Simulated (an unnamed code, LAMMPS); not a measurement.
# A ladder of settings on glassy 74SiO2-21Na2O-5TiO2 (mol %) (117 atoms), part 2 of 4

One fixed geometry of glassy 74SiO2-21Na2O-5TiO2 (mol %) (117 atoms) is solved on a ladder of settings. A setting counts as converged where the r.m.s. difference of forces stays under 1 % of the r.m.s. force.

unnamed code; Kohn-Sham DFT, PBE, PAW (set soft_2), plane waves.

The cell: 29 Si, 16 Na, 2 Ti and 70 O. The quench rate of 8 K/ps far exceeds what a furnace or splat quench reaches. The network of bonds at the start is that of the classical potential that made the cell. Only the Γ point is sampled in the main run, in a cell whose shortest periodic width is 12 Å.

So far. Step 4 (Accuracy high): Forces differ from the reference by 0.009 meV/Å r.m.s., 0.0011 % of their size, well within a tolerance of 1 %.

## (5) Cutoff 500 eV

A higher cutoff tests whether the basis of the reference is converged. It goes from 420 to 500 eV.

Contents of input.yaml:

```yaml
crystal:
  lattice:
    - [11.77391, 0.0, 0.0]
    - [0.0, 11.77391, 0.0]
    - [0.0, 0.0, 11.77391]
  atoms:
    [... the 117 atom lines of step 3 ...]
kpoints:
  mp_grid: { grid: [1, 1, 1] }
hamiltonian:
  xc: pbe
scf:
  occupations: { method: fixed }
output:
  forces: true
  stress: true
  populations: true
  dos:
    method: { smearing: { sigma: 0.1 } }
    de: 0.1
    projected: { site_lists: { Na: [Na], O: [O], Si: [Si], Ti: [Ti] } }
  eigenvalues: true
basis:
  ecutwfc: "500 eV"
```

On the command line:

```
$ dft run input.yaml --threads 8 --pin off --max-ram 15872MiB --backend cpu --events-out ev --progress --plain --runs-dir out
```

Numbers of over 12 decimals in the logs are rounded to 6 here.

Log:

```text
[...]
Crystal: 117 atoms, lattice volume = 1632.158 Å³
Basis set: ecut = 500 eV, 41395 PW (Γ), exchange–correlation on 180×180×180 points (8 copies of the dense FFT grid, shifted against one another)
Bands: 469, of which v1, the nominal top of the filled ones, is band 352 counted from 1 (351 counted from 0)
Symmetry: 1 space group operations
[...]
k-points: 1
[...]
SCF iter   1: F=—  HF=-87060.430816 eV  |F-HF|=—  |Δ(HF+E_count)|=         —  Δρ=2.54e-3  dr2=1.70e-1  ethr=1.77e-3  ⟨swp⟩=4.0  Hψ=1823  notcnv=0  defer=114
[...]
SCF iter  10: F=—  HF=-87060.399518 eV  |F-HF|=—  |Δ(HF+E_count)|=   1.92e-7  Δρ=2.59e-6  dr2=1.19e-7  ethr=9.60e-11  ⟨swp⟩=2.0  Hψ=711  notcnv=0  defer=111
SCF iter  11: F=-87060.399518 eV  HF=-87060.399518 eV  |F-HF|=1.79e-8  |Δ(HF+E_count)|=   5.00e-8  Δρ=1.06e-6  dr2=2.01e-8  ethr=1.42e-11  ⟨swp⟩=16.0  Hψ=2959  notcnv=0
SCF 1 converged in 11 iterations: F = -87060.399518 eV  dr2 = 2.01e-8
[...]
SCF converged after 11 iterations
Free energy (F): -87060.399518 eV
[...]
Internal energy: -87060.399518 eV  (E = F + TS)
E sigma→0 (E₀):  -87060.399518 eV
Fermi energy:    4.258907 eV
[...]
Σ components = -87060.399518   (vs F -87060.399518, Δ=0.00e0)
--- Forces (eV/Å), atoms counted from 1 ---
  atom   1  Si    -0.21853294    -1.40335806     0.11606577
  atom   2  Si     0.48289025     0.49762408     0.84546228
  atom   3  Si     1.76327008     1.24843133    -0.67803338
  atom   4  Si     0.32411489    -1.39235884     0.00164770
[...]
atom 117  O      0.45773838     0.33983637     2.17604006
  max |Σ_I F_I| component: 9.72e-5 eV/Å
--- Stress (GPa, compression-positive) ---
        7.191291      -0.212202       0.659280
       -0.212203       3.254589       0.287526
        0.659279       0.287527       4.863228
  P = ⅓ Tr σ = 5.1030 GPa (51.030 kbar)
--- Band table (eV) ---
[...]
--- Löwdin populations: 117 sites ---
  site symbol       q [e]
     0     Si      2.3029
     1     Si      2.2868
     2     Si      2.3363
[...]
116      O      6.9954
  spilling = 0.010330 (of n_electrons = 704.000000)
```

The job ended after 7.7 s (8 threads of AMD EPYC 9R45, shared host; peak memory 3.1 GiB; 55 s of CPU time).

Forces differ from the reference by 0.41 meV/Å r.m.s., 0.049 % of their size, well within a tolerance of 1 %; the energy by -3.0 meV/atom.

## (6) Functional r2SCAN (500 eV)

The meta-GGA r2SCAN uses the kinetic energy density as well as the density and its gradient. Besides, the cutoff goes from 420 to 500 eV.

This step: Kohn-Sham DFT, r2SCAN, PAW (set soft_2), plane waves (unnamed code).

input.yaml, the sections that differ from step 5:

```yaml
hamiltonian:
  xc: r2scan
output:
  forces: true
  stress: true
  populations: true
  dos:
    method: { smearing: { sigma: 0.08 } }
    de: 0.1
    projected: { site_lists: { Na: [Na], O: [O], Si: [Si], Ti: [Ti] } }
  eigenvalues: true
# crystal, kpoints, scf: as in step 5
# basis: removed
```

Log:

```text
[...]
Crystal: 117 atoms, lattice volume = 1632.158 Å³
Basis set: ecut = 500 eV, 41395 PW (Γ), exchange–correlation on 360×360×360 points (64 copies of the dense FFT grid, shifted against one another)
Bands: 469, of which v1, the nominal top of the filled ones, is band 352 counted from 1 (351 counted from 0)
Symmetry: 1 space group operations
[...]
k-points: 1
[...]
SCF iter   1: F=—  HF=-87294.578022 eV  |F-HF|=—  |Δ(HF+E_count)|=         —  Δρ=9.61e-3  dr2=1.72e0  dr2_τ=8.69e0  ethr=1.77e-3  ⟨swp⟩=4.0  Hψ=1839  notcnv=0  defer=114
[...]
SCF iter  10: F=—  HF=-87297.264801 eV  |F-HF|=—  |Δ(HF+E_count)|=   1.73e-6  Δρ=2.97e-6  dr2=1.93e-7  dr2_τ=1.50e-8  ethr=2.70e-10  ⟨swp⟩=2.0  Hψ=687  notcnv=0  defer=108
SCF iter  11: F=-87297.264802 eV  HF=-87297.264802 eV  |F-HF|=5.95e-9  |Δ(HF+E_count)|=   2.41e-7  Δρ=2.06e-6  dr2=7.09e-8  dr2_τ=8.32e-9  ethr=1.42e-11  ⟨swp⟩=17.0  Hψ=2970  notcnv=0
SCF 1 converged in 11 iterations: F = -87297.264802 eV  dr2 = 7.09e-8
[...]
SCF converged after 11 iterations
Free energy (F): -87297.264802 eV
[...]
Internal energy: -87297.264802 eV  (E = F + TS)
E sigma→0 (E₀):  -87297.264802 eV
Fermi energy:    3.901789 eV
[...]
Σ components = -87297.264802   (vs F -87297.264802, Δ=0.00e0)
--- Forces (eV/Å), atoms counted from 1 ---
  atom   1  Si    -0.28450550    -1.45084896     0.22665437
  atom   2  Si     0.47734939     0.58660830     0.83347317
  atom   3  Si     1.88452470     1.31181977    -0.58842445
  atom   4  Si     0.30396239    -1.44561399     0.00264934
[...]
atom 117  O      0.29382960     0.29791988     1.77671589
  max |Σ_I F_I| component: 1.20e-4 eV/Å
--- Stress (GPa, compression-positive) ---
        3.168720      -0.244659       0.658049
       -0.244658      -1.125932       0.292158
        0.658048       0.292158       0.523978
  P = ⅓ Tr σ = 0.8556 GPa (8.556 kbar)
--- Band table (eV) ---
[...]
--- Löwdin populations: 117 sites ---
  site symbol       q [e]
     0     Si      2.2343
     1     Si      2.2178
     2     Si      2.2669
[...]
116      O      7.0278
  spilling = 0.010275 (of n_electrons = 704.000000)
```

It took 14 s on 8 threads; peak memory 5 GiB; 1.7 min of CPU time.

Forces differ from the reference by 129 meV/Å r.m.s., 15 % of their size; the pressure by -4.2 GPa and the gap by +0.28 eV. It took 14 s and 11 cycles; the reference's time can't be set against it, since the two runs asked for unlike analyses.

## (7) Dispersion D4

Semilocal functionals miss long-range dispersion, so a term for it is added. Such a term doesn't depend on the density, so the levels stay.

This step: Kohn-Sham DFT, PBE+D4, PAW (set soft_2), plane waves (unnamed code).

input.yaml, as its differences from that of step 6:

```diff
@@ -10,3 +10,4 @@
 hamiltonian:
-  xc: r2scan
+  xc: pbe
+  dispersion: d4
 scf:
```

Log:

```text
[...]
Crystal: 117 atoms, lattice volume = 1632.158 Å³
Basis set: ecut = 420 eV, 31919 PW (Γ), exchange–correlation on 160×160×160 points (8 copies of the dense FFT grid, shifted against one another)
Bands: 469, of which v1, the nominal top of the filled ones, is band 352 counted from 1 (351 counted from 0)
Symmetry: 1 space group operations
[...]
k-points: 1
[...]
SCF iter   1: F=—  HF=-87076.175335 eV  |F-HF|=—  |Δ(HF+E_count)|=         —  Δρ=2.41e-3  dr2=1.69e-1  ethr=1.77e-3  ⟨swp⟩=4.0  Hψ=1823  notcnv=0  defer=114
[...]
SCF iter  10: F=—  HF=-87076.146819 eV  |F-HF|=—  |Δ(HF+E_count)|=   1.34e-7  Δρ=2.79e-6  dr2=1.54e-7  ethr=7.71e-11  ⟨swp⟩=3.0  Hψ=713  notcnv=0  defer=110
SCF iter  11: F=-87076.146819 eV  HF=-87076.146819 eV  |F-HF|=1.86e-8  |Δ(HF+E_count)|=   2.41e-8  Δρ=1.00e-6  dr2=1.94e-8  ethr=1.42e-11  ⟨swp⟩=16.0  Hψ=2809  notcnv=0
WARN: dispersion: an atom stands within reach of a switch of its C6 between two reference coordination numbers of its element: through that C6 alone, e_disp changes by 0.025 eV or more while the distances to its neighbours run over a stretch of 0.05 Å that contains this geometry (sites counted from 0 in the run's list of atoms or, [...]
SCF 1 converged in 11 iterations: F = -87076.146819 eV  dr2 = 1.94e-8
[...]
SCF converged after 11 iterations
Free energy (F): -87076.146819 eV
[...]
Internal energy: -87076.146819 eV  (E = F + TS)
E sigma→0 (E₀):  -87076.146819 eV
Fermi energy:    4.258686 eV
[...]
Σ components = -87076.146819   (vs F -87076.146819, Δ=0.00e0)
--- Forces (eV/Å), atoms counted from 1 ---
  atom   1  Si    -0.23819694    -1.39580967     0.08416531
  atom   2  Si     0.51572808     0.47096052     0.84523141
  atom   3  Si     1.85930065     1.22433413    -0.67121167
  atom   4  Si     0.32182318    -1.40264146     0.02772710
[...]
atom 117  O      0.46208088     0.34127168     2.17466285
  max |Σ_I F_I| component: 1.20e-4 eV/Å
--- Stress (GPa, compression-positive) ---
        7.033848       0.343212       0.913075
        0.343211       4.712013       0.753490
        0.913074       0.753491       4.308366
  P = ⅓ Tr σ = 5.3514 GPa (53.514 kbar)
--- Band table (eV) ---
[...]
--- Löwdin populations: 117 sites ---
  site symbol       q [e]
     0     Si      2.3021
     1     Si      2.2859
     2     Si      2.3354
[...]
116      O      6.9963
  spilling = 0.010279 (of n_electrons = 704.000000)
```

The job ended after 6.3 s (8 threads; peak memory 2.5 GiB).

The program notes that the dispersion model switches parameters near this geometry.

Forces differ from the reference by 336 meV/Å r.m.s., 40 % of their size; the pressure by +0.26 GPa. The program warns that the dispersion model switches parameters near this geometry, so part of the change in forces and pressure may be an artefact.

## (8) Spin polarised

Spin is switched on, but no starting moments are typed.

This step: Kohn-Sham DFT, PBE, PAW (set soft_2), plane waves (unnamed code).

input.yaml, the sections that differ from step 7:

```yaml
hamiltonian:
  xc: pbe
output:
  forces: true
  stress: true
  populations: intrinsic
  dos:
    method: { smearing: { sigma: 0.15 } }
    de: 0.1
    projected: { site_lists: { Na: [Na], O: [O], Si: [Si], Ti: [Ti] } }
  eigenvalues: true
magnetization:
  spin_polarized: true
# crystal, kpoints, scf: as in step 7
```

Log:

```text
[...]
Crystal: 117 atoms, lattice volume = 1632.158 Å³
Basis set: ecut = 420 eV, 31919 PW (Γ), exchange–correlation on 160×160×160 points (8 copies of the dense FFT grid, shifted against one another)
Bands: 469, of which v1, the nominal top of the filled ones, is band 352 counted from 1 (351 counted from 0)
Symmetry: 1 space group operations
[...]
k-points: 1
[...]
SCF iter   1: F=—  HF=-87122.333612 eV  |F-HF|=—  |Δ(HF+E_count)|=         —  Δρ=5.22e-2 (↑5.22e-2 ↓5.22e-2)  dr2=1.84e2  dr2_m=0.00e0  M=0.000 μB ∫|m|=0.000 μB  β_m=0.30  ethr=3.10e-3  ⟨swp⟩=4.0  Hψ=1682  notcnv=0  defer=111
[...]
spin=Collinear: Resta preconditioning applied to the charge; magnetization (m = ρ↑ − ρ↓) channel mixes plain (no charge-response kernel on spin).
SCF iter   2: F=—  HF=-87078.526147 eV  |F-HF|=—  |Δ(HF+E_count)|=    4.38e1  Δρ=2.76e-2 (↑2.76e-2 ↓2.76e-2)  dr2=5.72e1  dr2_m=0.00e0  M=0.000 μB ∫|m|=0.000 μB  β_m=0.45  ethr=3.10e-3  ⟨swp⟩=3.0  Hψ=879  notcnv=0  defer=112
SCF iter   3: F=—  HF=-87061.810728 eV  |F-HF|=—  |Δ(HF+E_count)|=    1.67e1  Δρ=1.06e-2 (↑1.06e-2 ↓1.06e-2)  dr2=7.95e0  dr2_m=0.00e0  M=0.000 μB ∫|m|=0.000 μB  β_m=0.63  ethr=3.10e-3  ⟨swp⟩=2.0  Hψ=719  notcnv=0  defer=111
[...]
SCF iter  14: F=—  HF=-87060.042884 eV  |F-HF|=—  |Δ(HF+E_count)|=   4.30e-7  Δρ=1.71e-6 (↑1.71e-6 ↓1.71e-6)  dr2=1.73e-7  dr2_m=0.00e0  M=0.000 μB ∫|m|=0.000 μB  β_m=0.63  ethr=1.42e-11  ⟨swp⟩=16.0  Hψ=2908  notcnv=0
SCF iter  15: F=-87060.042884 eV  HF=-87060.042884 eV  |F-HF|=5.38e-10  |Δ(HF+E_count)|=   1.55e-8  Δρ=6.63e-7 (↑6.63e-7 ↓6.63e-7)  dr2=3.03e-8  dr2_m=0.00e0  M=0.000 μB ∫|m|=0.000 μB  ethr=1.42e-11  ⟨swp⟩=5.0  Hψ=1459  notcnv=0
SCF 1 converged in 15 iterations: F = -87060.042884 eV  dr2 = 3.03e-8
[...]
SCF converged after 15 iterations
Magnetization: 0.0000 μB (352.0000 up, 352.0000 down)
Absolute magnetization: 0.0000 μB (∫|ρ↑−ρ↓|)
[...]
Per-site moments (μB) at R_I (Å): [(0.0, 0.646740), (0.0, 0.636748), (0.0, 0.642281), (0.0, 0.655142), (0.0, 0.657470), (0.0, 0.654681), (0.0, 0.638208), (0.0, 0.651264), [...]
Free energy (F): -87060.042884 eV
[...]
Internal energy: -87060.042884 eV  (E = F + TS)
E sigma→0 (E₀):  -87060.042884 eV
Fermi energy:    4.258682 eV
[...]
Σ components = -87060.042884   (vs F -87060.042884, Δ=0.00e0)
--- Forces (eV/Å), atoms counted from 1 ---
  atom   1  Si    -0.21880315    -1.40317677     0.11626822
  atom   2  Si     0.48282539     0.49746729     0.84563411
  atom   3  Si     1.76365012     1.24876420    -0.67808173
  atom   4  Si     0.32405458    -1.39262842     0.00151557
[...]
atom 117  O      0.45798853     0.33939186     2.17545258
  max |Σ_I F_I| component: 1.03e-4 eV/Å
--- Stress (GPa, compression-positive) ---
        7.180346      -0.212160       0.659318
       -0.212161       3.243015       0.287852
        0.659317       0.287853       4.852150
  P = ⅓ Tr σ = 5.0918 GPa (50.918 kbar)
--- Band table (eV) ---
[...]
--- intrinsic populations: 117 sites ---
  site symbol       q [e]    m [muB]
     0     Si      2.3186     0.0000
     1     Si      2.3034     0.0000
     2     Si      2.3519     0.0000
[...]
116      O      7.1041     0.0000
  spilling = 0.000000 (of n_electrons = 704.000000)
```

Elapsed: 32 s, on 8 threads; peak memory 3.7 GiB; 4 min of CPU time.

The program notes that spin was on with no starting moments.

Forces differ from the reference by 0.013 meV/Å r.m.s., 0.0016 % of their size. It took 32 s and 15 cycles; the reference's time can't be set against it, since the two runs asked for unlike analyses. The run ended on the unpolarised solution; from a start without moments that doesn't show that none is preferred.

Numbers from this run:

```yaml
free_energy: -87060.0429 eV
free_energy_per_atom: -744.1029 eV/atom
scf_cycles: 15
pressure: 5.092 GPa
r_m_s_force_component: 0.8363 eV/Å
longest_force: 2.836 eV/Å
fermi_energy: 4.259 eV
spacing_of_highest_filled_and_lowest_empty_level: 1.297 eV
```

Length of the force by element:

```
element  coordination  atoms  mean length of the force (eV/Å)  spread  least   most
     Na           all     16                            0.373   0.151  0.168  0.606
      O           all     70                             1.41   0.599  0.360   2.84
     Si           all     29                             1.52   0.554  0.388   2.72
     Ti           all      2                             1.26   0.270  0.986   1.53
```

Intrinsic-atomic-orbital charges by element:

```
element  coordination  atoms  mean charge (e)  spread  least    most
     Na           all     16            0.805  0.0149  0.781   0.836
      O           all     70           -0.935  0.0891  -1.15  -0.747
     Si           all     29             1.72  0.0549   1.56    1.79
     Ti           all      2             1.42  0.0152   1.41    1.44
```

States in the cell by windows of 1 eV, zero at the Fermi level; the larger projections on atomic orbitals stand beside the total:

```
from (eV)  to (eV)  total up  total down   O p  Si p   O s
      -18      -17       9.3         9.3   0.4   2.3  14.5
      -17      -16       4.2         4.2   0.2   1.2   6.6
      -16      -15       0.6         0.6   0.0   0.2   1.0
      -15      -12       0.0         0.0   0.0   0.0   0.0
      -12      -11       3.7         3.7   4.9   0.3   0.3
      -11      -10       6.3         6.3   8.5   0.8   0.6
      -10       -9       7.0         7.0   9.8   1.4   0.6
       -9       -8      11.6        11.6  17.2   3.6   0.6
       -8       -7      16.2        16.2  25.0   6.0   0.3
       -7       -6       9.8         9.8  14.9   2.3   0.5
       -6       -5      27.0        27.0  45.2   4.3   2.1
       -5       -4      36.2        36.2  64.2   3.3   1.7
       -4       -3      36.2        36.2  66.4   2.2   1.0
       -3       -2      31.2        31.2  58.8   1.3   0.5
       -2       -1      18.1        18.1  34.2   0.8   0.2
       -1        0       6.4         6.4  12.2   0.3   0.0
        0        1       0.5         0.5   0.9   0.0   0.0
        1        2       3.0         3.0   0.9   0.1   0.1
        2        3       5.0         5.0   1.4   0.2   0.5
        3        4       4.3         4.3   0.9   0.6   1.0
        4        5       7.0         7.0   1.3   2.0   1.8
```

With fixed occupations the program's Fermi level is the highest filled level; weight inside the gap is the broadening of levels at its edges.

Between -26 and -18 eV lie 208 more states.

The stored curve holds about 656 of the 704 electrons; the rest, give or take the few that broadening carries across the Fermi level, lie in deeper levels below its range.

The levels nearest the highest filled one (over half full), pooled over k-points and spins:

```
level less the highest filled one (eV)  occupation
                                -0.544           1
                                -0.544           1
                                -0.467           1
                                -0.467           1
                                     0           1
                                     0           1
                                  1.30           0
                                  1.30           0
                                  1.51           0
                                  1.51           0
                                  1.71           0
                                  1.71           0
```

(Part 2 of 4 ends here.)

[Logs are printed without paths, hosts, clocks, repeated set-up lines and the standing remarks that a program may print on its own settings, such as how far it seeks lower states.]

[Hosts, paths, dates, database ids (printed as entryN), source tags and the programs' standing remarks are cut or masked in the printed files.]
